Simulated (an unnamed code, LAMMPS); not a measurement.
# Glassy 62P2O5-14Al2O3-24BaO (mol %) (160 atoms): a short ab initio trajectory, part 2 of 3

How do the atoms of glassy 62P2O5-14Al2O3-24BaO (mol %) (160 atoms) move, and what local order do they keep?

unnamed code; Kohn-Sham DFT, PBE, PAW (set soft_2), plane waves.

The cell: 36 P, 8 Al, 7 Ba and 109 O. The quench rate of 1000 K/ps far exceeds what a furnace or splat quench reaches. The network of bonds at the start is that of the classical potential that made the cell. The Brillouin zone is sampled at Γ only, in a cell whose shortest periodic width is 13 Å. Spin–orbit coupling is left out.

So far. Step 3 (Dynamics started at 400 K): Mean square displacement from the first frame to the last: P 0.040 Å², Al 0.084 Å², Ba 0.053 Å², O 0.10 Å².

### 3. Dynamics started at 400 K (continued)

Mean square displacement against time lag:

| time lag (fs) | Al (Å²) | Ba (Å²) | O (Å²) | P (Å²) |
| --- | --- | --- | --- | --- |
| 1.0 | 6.5e-5 | 1.5e-5 | 9.1e-5 | 5.5e-5 |
| 2.0 | 2.6e-4 | 6.1e-5 | 3.6e-4 | 2.2e-4 |
| 3.0 | 5.8e-4 | 1.4e-4 | 8.1e-4 | 4.9e-4 |
| 4.0 | 0.00104 | 2.5e-4 | 0.00144 | 8.7e-4 |
| 6.0 | 0.00232 | 5.5e-4 | 0.00320 | 0.00192 |
| 7.0 | 0.00314 | 7.6e-4 | 0.00431 | 0.00258 |
| 8.0 | 0.00407 | 9.9e-4 | 0.00557 | 0.00333 |
| 10.0 | 0.00626 | 0.00155 | 0.00847 | 0.00503 |
| 11.0 | 0.00749 | 0.00188 | 0.0101 | 0.00597 |
| 12.0 | 0.00882 | 0.00224 | 0.0118 | 0.00696 |
| 13.0 | 0.0102 | 0.00263 | 0.0136 | 0.00798 |
| 15.0 | 0.0132 | 0.00351 | 0.0173 | 0.0101 |
| 16.0 | 0.0148 | 0.00399 | 0.0193 | 0.0112 |
| 17.0 | 0.0164 | 0.00451 | 0.0213 | 0.0123 |
| 19.0 | 0.0198 | 0.00563 | 0.0253 | 0.0145 |
| 20.0 | 0.0215 | 0.00624 | 0.0274 | 0.0156 |
| 21.0 | 0.0233 | 0.00688 | 0.0294 | 0.0166 |
| 22.0 | 0.0250 | 0.00755 | 0.0315 | 0.0177 |
| 24.0 | 0.0285 | 0.00897 | 0.0355 | 0.0197 |
| 25.0 | 0.0303 | 0.00973 | 0.0375 | 0.0206 |
| 26.0 | 0.0320 | 0.0105 | 0.0394 | 0.0216 |
| 28.0 | 0.0355 | 0.0122 | 0.0433 | 0.0233 |
| 29.0 | 0.0372 | 0.0130 | 0.0452 | 0.0241 |
| 30.0 | 0.0389 | 0.0139 | 0.0471 | 0.0249 |
| 32.0 | 0.0423 | 0.0158 | 0.0508 | 0.0263 |

Over the second half of 63 fs the temperature averages 631 K, rising from about 576 to 658 K (means over the first and last quarter of that half). The conserved energy stays within 0.12 meV/atom, peak to peak. From first frame to last O has the largest mean square displacement, 0.10 Å² at the end; the farthest move is 0.77 Å. The mean temperature of 631 K lies well off the 400 K of the input, so the thermostat hasn't yet brought the run to equilibrium. The count of bonds goes from 226 in the first frame to 227 in the last, by one set of cutoffs: 3 pairs passed out of them and 4 came within. The run spans 0.06 ps, too short for its means to be equilibrium values.

### 4. Structure statistics late in the run

The g(r) is a mean over the second half; what follows it is taken at the last frame.

Density 2.89 g/cm³, 14.50 Å³ an atom.

Mean of 17 frames. g(r), total and by pair (bins of 0.2 Å):

```csv
r (Å),total,O-O,O-P,O-Al,O-Ba,P-P,P-Al
1.40,0.81,0.00,2.63,0.00,0.00,0.00,0.00
1.60,3.06,0.00,9.83,0.81,0.00,0.00,0.00
1.80,0.91,0.00,1.20,7.94,0.00,0.00,0.00
2.00,0.20,0.00,0.25,1.82,0.00,0.00,0.00
2.20,0.12,0.16,0.06,0.45,0.00,0.00,0.00
2.40,1.05,2.11,0.06,0.00,0.94,0.00,0.00
2.60,1.65,3.21,0.06,0.00,2.45,0.00,0.00
2.80,0.73,1.33,0.06,0.00,1.46,0.13,0.26
3.00,0.74,0.83,0.18,0.20,1.57,2.48,2.71
3.20,0.89,0.77,0.73,0.11,0.72,2.42,6.02
3.40,0.74,0.69,0.75,0.91,0.59,0.81,1.62
3.60,1.03,0.75,1.27,2.24,1.27,0.16,0.35
3.80,1.25,0.82,2.07,1.46,0.45,0.56,0.11
4.00,1.08,0.70,1.77,1.40,0.35,0.61,0.69
4.20,1.09,0.78,1.39,2.04,0.68,1.03,0.96
4.40,1.02,0.95,1.02,1.01,1.20,1.33,1.14
4.60,1.06,1.23,0.69,1.04,1.31,1.54,0.72
4.80,1.07,1.39,0.65,0.76,1.49,0.93,0.50
5.00,1.12,1.34,0.80,0.86,1.44,1.33,1.42
5.20,1.01,1.11,0.77,0.59,1.48,1.43,1.43
5.40,0.98,1.04,1.00,0.73,0.73,1.23,0.70
5.60,0.89,0.86,1.00,0.65,0.86,0.88,1.05
5.80,0.93,0.86,1.09,0.99,0.70,0.71,0.61
6.00,0.90,0.76,1.10,1.27,0.65,0.66,1.07
6.20,0.95,0.84,1.12,1.21,0.92,0.63,0.94
6.40,1.02,0.97,1.06,1.37,0.93,0.78,0.61
```

Bonds by pair of elements; cutoffs follow the first minimum of g(r), held within bounds set by covalent radii, and pairs that aren't listed don't count as bonded:

| pair A-B | cutoff (Å) | bonds | mean length (Å) | spread (Å) | shortest (Å) | B about A | A about B |
| --- | --- | --- | --- | --- | --- | --- | --- |
| O-P | 2.11 | 147 | 1.57 | 0.098 | 1.43 | 1.35 | 4.08 |
| O-Al | 2.49 | 35 | 1.83 | 0.132 | 1.66 | 0.321 | 4.38 |
| O-Ba | 3.29 | 45 | 2.80 | 0.253 | 2.33 | 0.413 | 6.43 |

How many atoms have how many bonded neighbours:

```csv
element,mean,1,2,3,4,5,6,7,8
Al,4.38,0,0,0,5,3,0,0,0
Ba,6.43,0,0,0,1,0,3,1,2
O,2.08,7,86,16,0,0,0,0,0
P,4.08,0,0,0,33,3,0,0,0
```

Bond angles (no mean is given where the spread exceeds 20°):

```
 angle  count  mean (°)  spread (°)
 O-P-O    228       109          12
O-Ba-O    128         -           -
O-Al-O     60       108        19.2
Ba-O-P     48         -           -
 P-O-P     38       146        13.1
```

Oxygen atoms by the number of network formers (Si, P, Ge, B, Al, As, Ga) bound to them:

| network formers bound to O | O atoms | per cent |
| --- | --- | --- |
| 0 | 0 | 0 |
| 1 | 36 | 33 |
| 2 | 73 | 67 |

Network units: each former by its oxygen neighbours and how many of them bridge to another former:

```
former  O neighbours  bridging O  atoms
     P             4           1      1
     P             4           2      7
     P             4           3     17
     P             4           4      8
     P             5           4      2
     P             5           5      1
    Al             4           4      5
    Al             5           5      3
```

Bond length by coordination (bonds to H left out):

| element | coordination | atoms | mean bond length (Å) |
| --- | --- | --- | --- |
| Al | 4 | 5 | 1.76 |
| Al | 5 | 3 | 1.93 |
| Ba | 4 | 1 | 2.62 |
| Ba | 6 | 3 | 2.79 |
| Ba | 7 | 1 | 2.8 |
| Ba | 8 | 2 | 2.86 |
| O | 1 | 7 | 1.47 |
| O | 2 | 86 | 1.76 |
| O | 3 | 16 | 2.27 |
| P | 4 | 33 | 1.56 |
| P | 5 | 3 | 1.66 |

Rings of the network by King's shortest-path rule, up to 12 atoms, one path for each pair of neighbours; H, halogens, alkali and alkaline-earth atoms are left out, and the last column divides by all other atoms, bonded or not:

```csv
ring size (atoms),rings,per network atom
8,11,0.072
10,7,0.046
12,9,0.059
```

First main peaks of g(r), for some of the pairs, lie near 2.5 Å (O-O), 1.6 Å (O-P), 1.8 Å (O-Al), 2.6 Å (O-Ba), 3.1 Å (P-P) and 3.2 Å (P-Al). With the cutoffs above, 62 % of Al atoms have 4, 43 % of Ba atoms have 6, 79 % of O atoms have 2 and 92 % of P atoms have 4 bonded neighbours. The O-P-O angle averages 109° with a spread of 12°. 67 % of the oxygens bridge two formers (P and Al) and 33 % are non-bridging. The commonest P unit has 4 oxygens, 3 of them shared with other formers (17 of 36 atoms). Rings of 8 atoms are the most common (41 % of those counted); sizes run from 8 to 12, where the search stops.

### 5. Single point at the last frame

The last frame is solved once more, with the analyses that the dynamics left out.

File input.yaml:

```yaml
crystal:
  lattice:
    - [13.23747, 0.0, 0.0]
    - [0.0, 13.23747, 0.0]
    - [0.0, 0.0, 13.23747]
  atoms:
    - { symbol: P, position: [0.9917, 0.96561, 0.74717] }
    - { symbol: P, position: [0.28071, 0.19134, 0.96915] }
    - { symbol: P, position: [0.91962, 0.50152, 0.66738] }
    - { symbol: P, position: [0.10813, 0.88274, 0.22099] }
    - { symbol: P, position: [0.92937, 0.17631, 0.68332] }
    - { symbol: P, position: [0.58952, 0.78003, 0.99718] }
    - { symbol: P, position: [0.7202, 0.26873, 0.68765] }
    - { symbol: P, position: [0.30613, 0.61219, 0.40001] }
    - { symbol: P, position: [0.13776, 0.75461, 0.4728] }
    - { symbol: P, position: [0.05052, 0.0554, 0.08423] }
    - { symbol: P, position: [0.05249, 0.73332, 0.93053] }
    - { symbol: P, position: [0.08317, 0.49983, 0.14972] }
    - { symbol: P, position: [0.44575, 0.71044, 0.54974] }
    - { symbol: P, position: [0.63911, 0.12125, 0.93114] }
    - { symbol: P, position: [0.16935, 0.18607, 0.42798] }
    - { symbol: P, position: [0.96428, 0.35965, 0.85612] }
    - { symbol: P, position: [0.89568, 0.81067, 0.24658] }
    - { symbol: P, position: [0.49239, 0.41507, 0.70434] }
    - { symbol: P, position: [0.41423, 0.00348, 0.72164] }
    - { symbol: P, position: [0.806, 0.26372, 0.00412] }
    - { symbol: P, position: [0.22283, 0.24648, 0.6552] }
    - { symbol: P, position: [0.23646, 0.95174, 0.376] }
    - { symbol: P, position: [0.51724, 0.32327, 0.49081] }
    - { symbol: P, position: [0.46047, 0.38949, 0.17671] }
    - { symbol: P, position: [0.46426, 0.213, 0.81954] }
    - { symbol: P, position: [0.74022, 0.93962, 0.147] }
    - { symbol: P, position: [0.60514, 0.12194, 0.42555] }
    - { symbol: P, position: [0.80244, 0.79741, 0.46844] }
    - { symbol: P, position: [0.62411, 0.47723, 0.31857] }
    - { symbol: P, position: [0.76295, 0.75103, 0.7833] }
    - { symbol: P, position: [0.66759, 0.56946, 0.00134] }
    - { symbol: P, position: [0.39459, 0.86218, 0.08124] }
    [... 122 atom lines left out ...]
    - { symbol: O, position: [0.29159, 0.80277, 0.07592] }
    - { symbol: O, position: [0.57974, 0.48515, 0.72592] }
    - { symbol: O, position: [0.90533, 0.45361, 0.9039] }
    - { symbol: O, position: [0.71506, 0.12157, 0.45684] }
    - { symbol: O, position: [0.99434, 0.82354, 0.96905] }
    - { symbol: O, position: [0.8604, 0.19799, 0.08894] }
kpoints:
  mp_grid: { grid: [1, 1, 1] }
hamiltonian:
  xc: pbe
scf:
  occupations: { method: fixed }
output:
  forces: true
  stress: true
  populations: true
  dos:
    method: { smearing: { sigma: 0.08 } }
    de: 0.1
    projected: { site_lists: { Al: [Al], Ba: [Ba], O: [O], P: [P] } }
  eigenvalues: true
  write_density: true
  write_potential: true
  volumetric_format: npy
  elf: true
```

The run is started by

```sh
dft run input.yaml --threads 4 --pin off --max-ram 8192MiB --backend cpu --events-out ev --progress --plain --runs-dir out
```

Numbers of over 12 decimals in the logs are rounded to 6 here.

Log:

```text
[...]
Crystal: 160 atoms, lattice volume = 2319.610 Å³
Basis set: ecut = 420 eV, 45385 PW (Γ), exchange–correlation on 180×180×180 points (8 copies of the dense FFT grid, shifted against one another)
Bands: 624, of which v1, the nominal top of the filled ones, is band 464 counted from 1 (463 counted from 0)
Symmetry: 1 space group operations
[...]
k-points: 1
[...]
SCF iter   1: F=—  HF=-135080.444725 eV  |F-HF|=—  |Δ(HF+E_count)|=         —  Δρ=3.84e-3  dr2=5.08e-1  ethr=1.77e-3  ⟨swp⟩=6.0  Hψ=2694  notcnv=0  defer=158
[...]
SCF iter  10: F=-135080.351324 eV  HF=-135080.351324 eV  |F-HF|=4.74e-8  |Δ(HF+E_count)|=   8.37e-8  Δρ=2.24e-6  dr2=9.78e-8  ethr=1.08e-11  ⟨swp⟩=33.0  Hψ=8719  notcnv=0
SCF 1 converged in 10 iterations: F = -135080.351324 eV  dr2 = 9.78e-8
[...]
WARN: The input density's exchange-correlation potential varies sharply where the density is thin. Do not read a vacuum level from v_tot or v_xc, or from such a field of the output density. On a cell that repeats whose density bears no net charge and no dipole along the vacuum's axis use v_es (v_loc + v_h of the components); [...]
SCF converged after 10 iterations
Free energy (F): -135080.351324 eV
[...]
Internal energy: -135080.351324 eV  (E = F + TS)
E sigma→0 (E₀):  -135080.351324 eV
Fermi energy:    4.191156 eV
[...]
--- Forces (eV/Å), atoms counted from 1 ---
  atom   1  P     -1.64213645     0.62097741    -2.64889870
  atom   2  P     -0.02522003    -0.99746464     0.41945701
  atom   3  P      1.21442517     0.57291968     1.68521340
  atom   4  P     -1.01479252     2.56275940     1.04855082
  atom   5  P     -2.98326111     1.00556955    -1.26917719
  atom   6  P     -0.74123026    -0.10172052     1.92081045
  atom   7  P     -1.23894903    -2.14432523     0.92493887
  atom   8  P      0.83430341    -1.62185861     0.02486386
  atom   9  P     -0.09487214    -0.45354692    -0.20445656
  atom  10  P     -2.39000462    -0.86435217    -0.49277224
  atom  11  P     -4.40646531    -1.67579079     0.19206999
  atom  12  P      0.74958627     0.75818464    -3.34997476
  atom  13  P      0.63110620     2.61535535     2.20082566
  atom  14  P      0.84623874    -2.41385659     1.33201736
[...]
atom 159  O      0.04911603     1.54234077     0.00300766
  atom 160  O     -0.32433098    -0.22907824    -0.46115259
  max |Σ_I F_I| component: 1.63e-4 eV/Å
--- Stress (GPa, compression-positive) ---
        2.203485      -0.673782       0.570130
       -0.673781      -1.814073      -0.021999
        0.570132      -0.021999       2.454503
  P = ⅓ Tr σ = 0.9480 GPa (9.480 kbar)
--- Band table (eV) ---
[...]
--- Löwdin populations: 160 sites ---
  site symbol       q [e]
     0      P      2.7808
     1      P      2.7661
     2      P      2.8292
[...]
159      O      6.7132
  spilling = 0.016778 (of n_electrons = 928.000000)
```

Wall time 78 s (4 threads of Intel Xeon Platinum 8488C (Sapphire Rapids), shared host); peak memory 3.8 GiB; 4.7 min of CPU time.

The program notes that the exchange-correlation potential is rough where the density is thin.

Read from the output:

```yaml
free_energy: -135080.3513 eV
free_energy_per_atom: -844.2522 eV/atom
scf_cycles: 10
pressure: 0.948 GPa
r_m_s_force_component: 1.101 eV/Å
longest_force: 4.718 eV/Å
fermi_energy: 4.191 eV
spacing_of_highest_filled_and_lowest_empty_level: 1.316 eV
spilling_of_the_projection: 0.01678
```

Neighbours are counted within 2.11 Å (O-P), 2.49 Å (O-Al), 3.29 Å (O-Ba), the cutoffs taken from the dynamics.

Length of the force by element and coordination:

| element | coordination | atoms | mean length of the force (eV/Å) | spread | least | most |
| --- | --- | --- | --- | --- | --- | --- |
| Al | all | 8 | 1.62 | 0.962 | 0.386 | 3.00 |
| Al | 4 | 5 | 1.91 | 1.03 | 0.607 | 3.00 |
| Al | 5 | 3 | 1.15 | 0.591 | 0.386 | 1.83 |
| Ba | all | 7 | 0.915 | 0.495 | 0.443 | 1.99 |
| Ba | 4 | 1 | 0.443 | 0 | 0.443 | 0.443 |
| Ba | 6 | 3 | 1.32 | 0.473 | 0.939 | 1.99 |
| Ba | 7 | 1 | 0.586 | 0 | 0.586 | 0.586 |
| Ba | 8 | 2 | 0.702 | 0.246 | 0.456 | 0.949 |
| O | all | 109 | 1.52 | 0.800 | 0.205 | 4.41 |
| O | 1 | 7 | 1.71 | 0.618 | 1.13 | 2.82 |
| O | 2 | 86 | 1.53 | 0.810 | 0.271 | 4.41 |
| O | 3 | 16 | 1.38 | 0.794 | 0.205 | 2.83 |
| P | all | 36 | 2.33 | 0.889 | 0.506 | 4.72 |
| P | 4 | 33 | 2.35 | 0.886 | 0.506 | 4.72 |
| P | 5 | 3 | 2.19 | 0.920 | 0.900 | 2.95 |

Löwdin charges by element and coordination (they lack the spilled electrons, 0.097 e an atom on average):

| element | coordination | atoms | mean charge (e) | spread | least | most |
| --- | --- | --- | --- | --- | --- | --- |
| Al | all | 8 | 1.38 | 0.0426 | 1.33 | 1.44 |
| Al | 4 | 5 | 1.41 | 0.0286 | 1.37 | 1.44 |
| Al | 5 | 3 | 1.33 | 0.0016 | 1.33 | 1.33 |
| Ba | all | 7 | 1.83 | 0.0123 | 1.81 | 1.84 |
| Ba | 4 | 1 | 1.84 | 0 | 1.84 | 1.84 |
| Ba | 6 | 3 | 1.83 | 0.0038 | 1.82 | 1.83 |
| Ba | 7 | 1 | 1.81 | 0 | 1.81 | 1.81 |
| Ba | 8 | 2 | 1.83 | 0.0171 | 1.81 | 1.84 |
| O | all | 109 | -0.796 | 0.0683 | -0.966 | -0.673 |
| O | 1 | 7 | -0.815 | 0.0617 | -0.903 | -0.732 |
| O | 2 | 86 | -0.785 | 0.0655 | -0.966 | -0.673 |
| O | 3 | 16 | -0.845 | 0.0616 | -0.952 | -0.732 |
| P | all | 36 | 2.18 | 0.0493 | 2.05 | 2.30 |
| P | 4 | 33 | 2.18 | 0.05 | 2.05 | 2.30 |
| P | 5 | 3 | 2.16 | 0.0335 | 2.12 | 2.20 |

States in the cell by windows of 1 eV, zero at the Fermi level; the larger projections on atomic orbitals stand beside the total:

```
from (eV)  to (eV)  total   O p  P p  O s
      -10       -9   18.8  12.3  2.6  1.3
       -9       -8   25.4  17.4  3.4  1.7
       -8       -7   36.6  26.0  4.7  2.9
       -7       -6   59.0  44.4  5.7  5.4
       -6       -5   77.8  63.1  5.7  5.1
       -5       -4   97.6  85.3  4.3  3.7
       -4       -3   89.8  81.7  2.8  1.9
       -3       -2  101.9  95.2  2.4  1.0
       -2       -1   67.9  64.6  1.0  0.4
       -1        0   19.1  18.3  0.2  0.1
        0        1    0.7   0.7  0.0  0.0
        1        2    2.0   0.6  0.3  0.2
        2        3    4.0   0.7  0.8  0.7
        3        4    8.2   1.5  1.9  1.2
        4        5   28.2   3.2  4.2  3.2
```

The curve was stored every 0.100 eV, coarse against its broadening of 0.08 eV, so these counts are rough.

With fixed occupations the program's Fermi level is the highest filled level; weight inside the gap is the broadening of levels at its edges.

Between -26 and -10 eV lie 325 more states.

The levels nearest the highest filled one (over half full), pooled over k-points and spins:

| level less the highest filled one (eV) | occupation |
| --- | --- |
| -0.768 | 2 |
| -0.680 | 2 |
| -0.418 | 2 |
| -0.411 | 2 |
| -0.234 | 2 |
| 0 | 2 |
| 1.32 | 0 |
| 2.28 | 0 |
| 2.76 | 0 |
| 3.15 | 0 |
| 3.48 | 0 |
| 3.83 | 0 |

(Part 2 of 3 ends here.)

[Logs are printed without paths, hosts, clocks, repeated set-up lines and the standing remarks that a program may print on its own settings, such as how far it seeks lower states.]

[Hosts, paths, dates, database ids (printed as entryN), source tags and the programs' standing remarks are cut or masked in the printed files.]
